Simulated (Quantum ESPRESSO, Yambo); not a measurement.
# BiTeI (2H monolayer (Janus)): G0W0 with Yambo, start to end, part 2 of 3

How does a plane-wave GW calculation on BiTeI (2H monolayer (Janus)) run from the first input to the gap?

Quantum ESPRESSO 7.5 and Yambo 5.3.0; PBE and many-body steps on it, plane waves. Known limits of the many-body steps: not at the basis limit; no spin-orbit coupling.

So far. Step 2 (Ground state): The gap is indirect, with the least direct gap 0.41 eV higher. Step 3 (Bands along the symmetry lines): The gap is 1.666 eV, as in the run before at this level.

### Step 4. Empty states on the mesh, 6×6×1 mesh, 113 bands

Level of this step: DFT, PBE, plane waves, norm-conserving pseudopotentials (Quantum ESPRESSO).

The sums over transitions need many empty states on a uniform mesh; this step solves for them.

Input file pw.in:

```
&control
  calculation = 'nscf'
  prefix = 'x'
  outdir = 'o'
  pseudo_dir = 'pseudo'
/
&system
  ibrav = 0
  nat = 3
  ntyp = 3
  ecutwfc = 88.0
  nbnd = 113
  force_symmorphic = .true.
/
&electrons
  conv_thr = 1e-9
  electron_maxstep = 80
  diago_full_acc = .true.
  diago_thr_init = 5e-6
/
ATOMIC_SPECIES
  Bi 208.98 Bi.upf
  Te 127.6 Te.upf
  I 126.9 I.upf
CELL_PARAMETERS angstrom
  4.3025904603 -0.0000000001 0.0000000000
  -2.1512952301 3.7261526408 0.0000000000
  0.0000000000 0.0000000000 17.0000000000
ATOMIC_POSITIONS crystal
  Bi 0.3333333333 0.6666666667 0.5081145677
  Te 0.6666666667 0.3333333333 0.6154145956
  I 0.6666666667 0.3333333333 0.3764708367
K_POINTS automatic
  6 6 1 0 0 0
```

Started as:

```
> OMP_NUM_THREADS=1 mpirun -n 4 pw.x -nk 4 -in pw.in > pw.out
```

The program printed:

```text
[banner, memory and clock lines left out]
Program PWSCF v.7.5 starts

     Atomic positions and unit cell read from directory:
     o/x.save/

     Message from routine setup:
     using ibrav=0 with symmetry is DISCOURAGED, use correct ibrav instead

     G-vector sticks info

     bravais-lattice index     =            0
     lattice parameter (alat)  =       8.1307  a.u.
     unit-cell volume          =    1839.2306 (a.u.)^3
     number of atoms/cell      =            3
     number of atomic types    =            3
     number of electrons       =        72.00
     number of Kohn-Sham states=          113
     kinetic-energy cutoff     =      88.0000  Ry
     charge density cutoff     =     352.0000  Ry
     Exchange-correlation= PBE
                           (   1   4   3   4   0   0   0)

     celldm(1)=   8.130718  celldm(2)=   0.000000  celldm(3)=   0.000000
     celldm(4)=   0.000000  celldm(5)=   0.000000  celldm(6)=   0.000000

     crystal axes: (cart. coord. in units of alat)
               a(1) = (   1.000000  -0.000000   0.000000 )
               a(2) = (  -0.500000   0.866025   0.000000 )
               a(3) = (   0.000000   0.000000   3.951108 )

     reciprocal axes: (cart. coord. in units 2 pi/alat)
               b(1) = (  1.000000  0.577350 -0.000000 )
               b(2) = (  0.000000  1.154701 -0.000000 )
               b(3) = ( -0.000000 -0.000000  0.253094 )
     Pseudo is Norm-conserving + core correction, Zval = 23.0
     Generated using ONCVPSP code by D. R. Hamann
     Using radial grid of 1484 points,  7 beta functions with:
     Pseudo is Norm-conserving + core correction, Zval = 24.0
     Generated using ONCVPSP code by D. R. Hamann
     Using radial grid of 1294 points,  8 beta functions with:
     Pseudo is Norm-conserving + core correction, Zval = 25.0
     Generated using ONCVPSP code by D. R. Hamann
     Using radial grid of 1188 points,  8 beta functions with:
     Bi               23.00   208.98000     Bi( 1.00)
     Te               24.00   127.60000     Te( 1.00)
     I                25.00   126.90000     I ( 1.00)

      6 Sym. Ops. (no inversion) found

   Cartesian axes

     site n.     atom                  positions (alat units)
         1        Bi     tau(   1) = (  -0.0000000   0.5773503   2.0076156  )
         2        Te     tau(   2) = (   0.5000000   0.2886751   2.4315696  )
         3        I      tau(   3) = (   0.5000000   0.2886751   1.4874770  )

     number of k points=     7
                       cart. coord. in units 2pi/alat
        k(    1) = (   0.0000000   0.0000000   0.0000000), wk =   0.0555556
        k(    2) = (   0.0000000   0.1924501   0.0000000), wk =   0.3333333
        k(    3) = (   0.0000000   0.3849002   0.0000000), wk =   0.3333333
        k(    4) = (  -0.0000000  -0.5773503   0.0000000), wk =   0.1666667
        k(    5) = (   0.1666667   0.2886751   0.0000000), wk =   0.3333333
        k(    6) = (   0.1666667   0.4811252   0.0000000), wk =   0.6666667
        k(    7) = (   0.3333333   0.5773503   0.0000000), wk =   0.1111111

     Dense  grid:   205181 G-vectors     FFT dimensions: (  50,  50, 192)

     The potential is recalculated from file :
     o/x.save/charge-density

     Starting wfcs are   39 randomized atomic wfcs +   74 random wfcs

     Band Structure Calculation

     End of band structure calculation

          k = 0.0000 0.0000 0.0000 ( 25583 PWs)   bands (ev):

  -174.1630-158.5899-153.3187-121.1182-121.1084-121.1084-108.6195-108.6195
  -108.5939 -91.4025 -91.4025 -91.3812 -43.7788 -43.7765 -43.7765 -43.7647
   -43.7647 -35.8791 -35.8791 -35.8575 -35.8575 -35.8494 -22.6645 -22.6645
   -22.6310 -22.6269 -22.6269 -12.4375 -11.1743  -8.3258  -1.7725  -0.7730
[...]
[... 3 further rows ...]
[...]
25.0264

          k = 0.0000 0.1925 0.0000 ( 25633 PWs)   bands (ev):

  -174.1630-158.5899-153.3187-121.1182-121.1084-121.1084-108.6195-108.6195
[...]
[... 3 further rows ...]
[...]
25.2738

          k = 0.0000 0.3849 0.0000 ( 25663 PWs)   bands (ev):

  -174.1630-158.5899-153.3187-121.1182-121.1084-121.1084-108.6195-108.6195
[...]
16.6734  16.9821  17.2163  17.3150  17.5108  17.6062  17.8003  18.0308
     [... 3 further rows ...]
    23.9406  24.1349  24.1763  24.4953  24.6610  24.8270  25.0779  25.1277
    25.4112

          k =-0.0000-0.5774 0.0000 ( 25666 PWs)   bands (ev):

     [... further k-points ...]

     highest occupied, lowest unoccupied level (ev):    -0.0097    1.6560

     XML data file, pseudopotentials, collected wavefunctions
```

The job ended after 75 s (4 MPI ranks of Arm Neoverse V1, shared host; peak memory 1.5 GiB; 5 min of CPU time).

Numbers from this step:

```
gap                                                           : 1.666 eV
k of the valence top                                          : 0, 0, 0
k of the conduction bottom                                    : 0.3333, 0.3333, 0
least direct gap                                              : 2.073 eV
k points computed                                             : 7
lowest point of the top converged band, above the valence top : 25.04 eV
```

On this mesh the gap is 1.666 eV.

### Step 5. Conversion and set-up

This step: Yambo 5.3.0; conversion and set-up on PBE, plane waves, norm-conserving pseudopotentials.

The states are converted to the many-body program's format and the q mesh is built.

Started as:

```
> (cd o/x.save; p2y > p2y.log; mv SAVE ../..); yambo > setup.log
```

The program printed:

```text
 Yambo, version 5.3.0

 [02] CORE Variables Setup
 =========================

  [02.01] Unit cells
  ==================

  Cell kind             :  HCP
  Atoms in the cell     :  Bi  Te  I
  number of Bi atoms    :  1
  number of Te atoms    :  1
  number of I  atoms    :  1

  List of atomic masses
  Mass of Bi    :  208.9800
  Mass of Te    :  127.6000
  Mass of I     :  126.9000

  List of atomic coordinates    : [cc]
  Bi1       : -0.34355E-09   4.6943       16.323      order 1
  Te1       :   4.06536   2.34714  19.77041  order 2
  I1       :   4.06536   2.34714  12.09426  order 3

  Alat factors          :   8.13072   7.04141  32.12534 [a.u.]
  Direct lattice volume :   1839.23    [a.u.]
  Direct lattice vectors:  A[ 1 ]  A[ 2 ]  A[ 3 ]
   A[ 1 ]:   1.0000     -0.26837E-10   0.0000      [iru]
    8.1307     -0.18897E-09   0.0000      [cc]
   A[ 2 ]: -0.500000  1.000000  0.000000  [iru]
  -4.065359  7.041408  0.000000  [cc]
   A[ 3 ]:  0.000000  0.000000  1.000000  [iru]
    0.00000   0.00000  32.12534  [cc]

  Recip. lattice volume :  0.134866 [a.u.]
  Recip. lattice vectors:  B[ 1 ]  B[ 2 ]  B[ 3 ]
   B[ 1 ]:  1.000000  0.500000  0.000000  [iku]
   0.772771  0.446160 -0.000000  [cc]
   B[ 2 ]:  0.26837E-10   1.0000       0.0000      [iku]
   0.20739E-10  0.89232      -0.0000      [cc]
   B[ 3 ]:  0.000000  0.000000  1.000000  [iku]
  -0.000000 -0.000000  0.195583  [cc]

  [02.02] Symmetries
  ==================

  Inversion symmetry    : yes
  Spatial inversion     : no
  Inversion index       :   7
  K-space Time-reversal : yes
  Magnetic symmetries   : no
  Time-reversal derived K-space symmetries:   7  12
  Group table correct   : yes
  Symmetries units      :  [cc]

   [S  1]:   1.0000     -0.43609E-26   0.0000      0.19260E-16   1.0000       0.0000       0.0000       0.0000       1.0000
   [S  2]: -0.500000  0.866025  0.000000 -0.866025 -0.500000  0.000000  0.000000  0.000000  1.000000
   [S  3]: -0.500000 -0.866025  0.000000  0.866025 -0.500000  0.000000  0.000000  0.000000  1.000000
   [S  4]:  -1.0000      0.46484E-10   0.0000      0.26838E-10   1.0000       0.0000       0.0000       0.0000       1.0000
   [S  5]:  0.500000  0.866025  0.000000  0.866025 -0.500000  0.000000  0.000000  0.000000  1.000000
   [S  6]:  0.500000 -0.866025  0.000000 -0.866025 -0.500000  0.000000  0.000000  0.000000  1.000000
   [S* 7]:  -1.0000      0.43609E-26  -0.0000     -0.19260E-16  -1.0000      -0.0000      -0.0000      -0.0000      -1.0000
   [S* 8]:  0.500000 -0.866025 -0.000000  0.866025  0.500000 -0.000000 -0.000000 -0.000000 -1.000000
   [S* 9]:  0.500000  0.866025 -0.000000 -0.866025  0.500000 -0.000000 -0.000000 -0.000000 -1.000000
   [S*10]:   1.0000     -0.46484E-10  -0.0000     -0.26838E-10  -1.0000      -0.0000      -0.0000      -0.0000      -1.0000
   [S*11]: -0.500000 -0.866025 -0.000000 -0.866025  0.500000 -0.000000 -0.000000 -0.000000 -1.000000
[...]
K/Q-points units:
  rlu = crystal or reduced units; cc = cartesian coordinates; iku = interal k-units

  K [1]          [rlu]:  0.000000  0.000000  0.000000
         WF components:  25583
  K [2]          [rlu]: -0.20539E-27  0.16667       0.0000
         WF components:  25633
  K [3]          [rlu]: -0.41077E-27  0.33333       0.0000
         WF components:  25663
  K [4]          [rlu]: -0.35038E-26 -0.50000       0.0000
         WF components:  25666
  K [5]          [rlu]:  0.166667  0.166667  0.000000
         WF components:  25618
  K [6]          [rlu]:  0.166667  0.333333  0.000000
         WF components:  25637
  K [7]          [rlu]:  0.333333  0.333333  0.000000
         WF components:  25680

  [02.05] Energies & Occupations
  ==============================

  [X] === General ===
  [X] Electronic Temperature                        :  0.000000  0.000000 [eV K]
  [X] Bosonic    Temperature                        :  0.000000  0.000000 [eV K]
  [X] Finite Temperature mode                       : no
  [X] El. density                                   :  0.26418E+24 [cm-3]
  [X] Fermi Level                                   : -0.009690 [eV]

  [X] === Gaps and Widths ===
  [X] Conduction Band Min                           :  1.665674 [eV]
  [X] Valence Band Max                              :  0.000000 [eV]
  [X] Filled Bands                                  :   36
  [X] Empty Bands                                   :   37  113
  [X] Direct Gap                                    :  2.073204 [eV]
  [X] Direct Gap localized at k                     :   7
  [X] Indirect Gap                                  :  1.665674 [eV]
  [X] Indirect Gap between kpts                     :   1   7
  [X] Last valence band width                       :  0.540944 [eV]
  [X] 1st conduction band width                     :  0.636450 [eV]

  E @ K [1]:  [eV]
  -174.1533 -158.5802 -153.3090 -121.1085 -121.0987 -121.0987 -108.6098 -108.6098
[...]
occ @ K [1]
[...]
E @ K [2]:  [eV]
[...]
occ @ K [2]
[...]
E @ K [3]:  [eV]
[...]
occ @ K [3]
[...]
E @ K [4]:  [eV]
[...]
occ @ K [4]
[...]
E @ K [5]:  [eV]
[...]
occ @ K [5]
[...]
E @ K [6]:  [eV]
[...]
occ @ K [6]
[...]
E @ K [7]:  [eV]
[...]
occ @ K [7]
[...]
0.000000  0.000000  0.000000  0.000000  0.000000  0.000000  0.000000  0.000000
   0.000000  0.000000  0.000000  0.000000  0.000000  0.000000  0.000000  0.000000

 [03] Transferred momenta grid and indexing
 ==========================================

 IBZ Q-points                                      :   7
 BZ  Q-points                                      :   36

 K/Q-points units:
 rlu = crystal or reduced units; cc = cartesian coordinates; iku = interal k-units

 Q [1]          [rlu]:  0.000000  0.000000  0.000000
 Q [2]          [rlu]:  0.37066E-17  0.16667       0.0000
 Q [3]          [rlu]:  0.74133E-17  0.33333       0.0000
 Q [4]          [rlu]: -0.11120E-16 -0.50000       0.0000
 Q [5]          [rlu]:  0.166667  0.166667  0.000000
 Q [6]          [rlu]:  0.166667  0.333333  0.000000
 Q [7]          [rlu]:  0.333333  0.333333  0.000000

  [03.01] X indexes
  =================

   [03.01.01] Sigma indexes
   ========================

 [06] Game Over & Game summary
```

(Continued in part 3 of 3.)

[Paths, hosts, dates, memory and timing lines, banners, echoed tables and standing remarks are left out of the program output.]

[Logs are printed without paths, hosts, clocks, repeated set-up lines and the standing remarks that a program may print on its own settings, such as how far it seeks lower states.]

[Runs of the session that timed out or met a known fault of the program may be left out.]

[Hosts, paths, dates, database ids (printed as entryN), source tags and the programs' standing remarks are cut or masked in the printed files.]
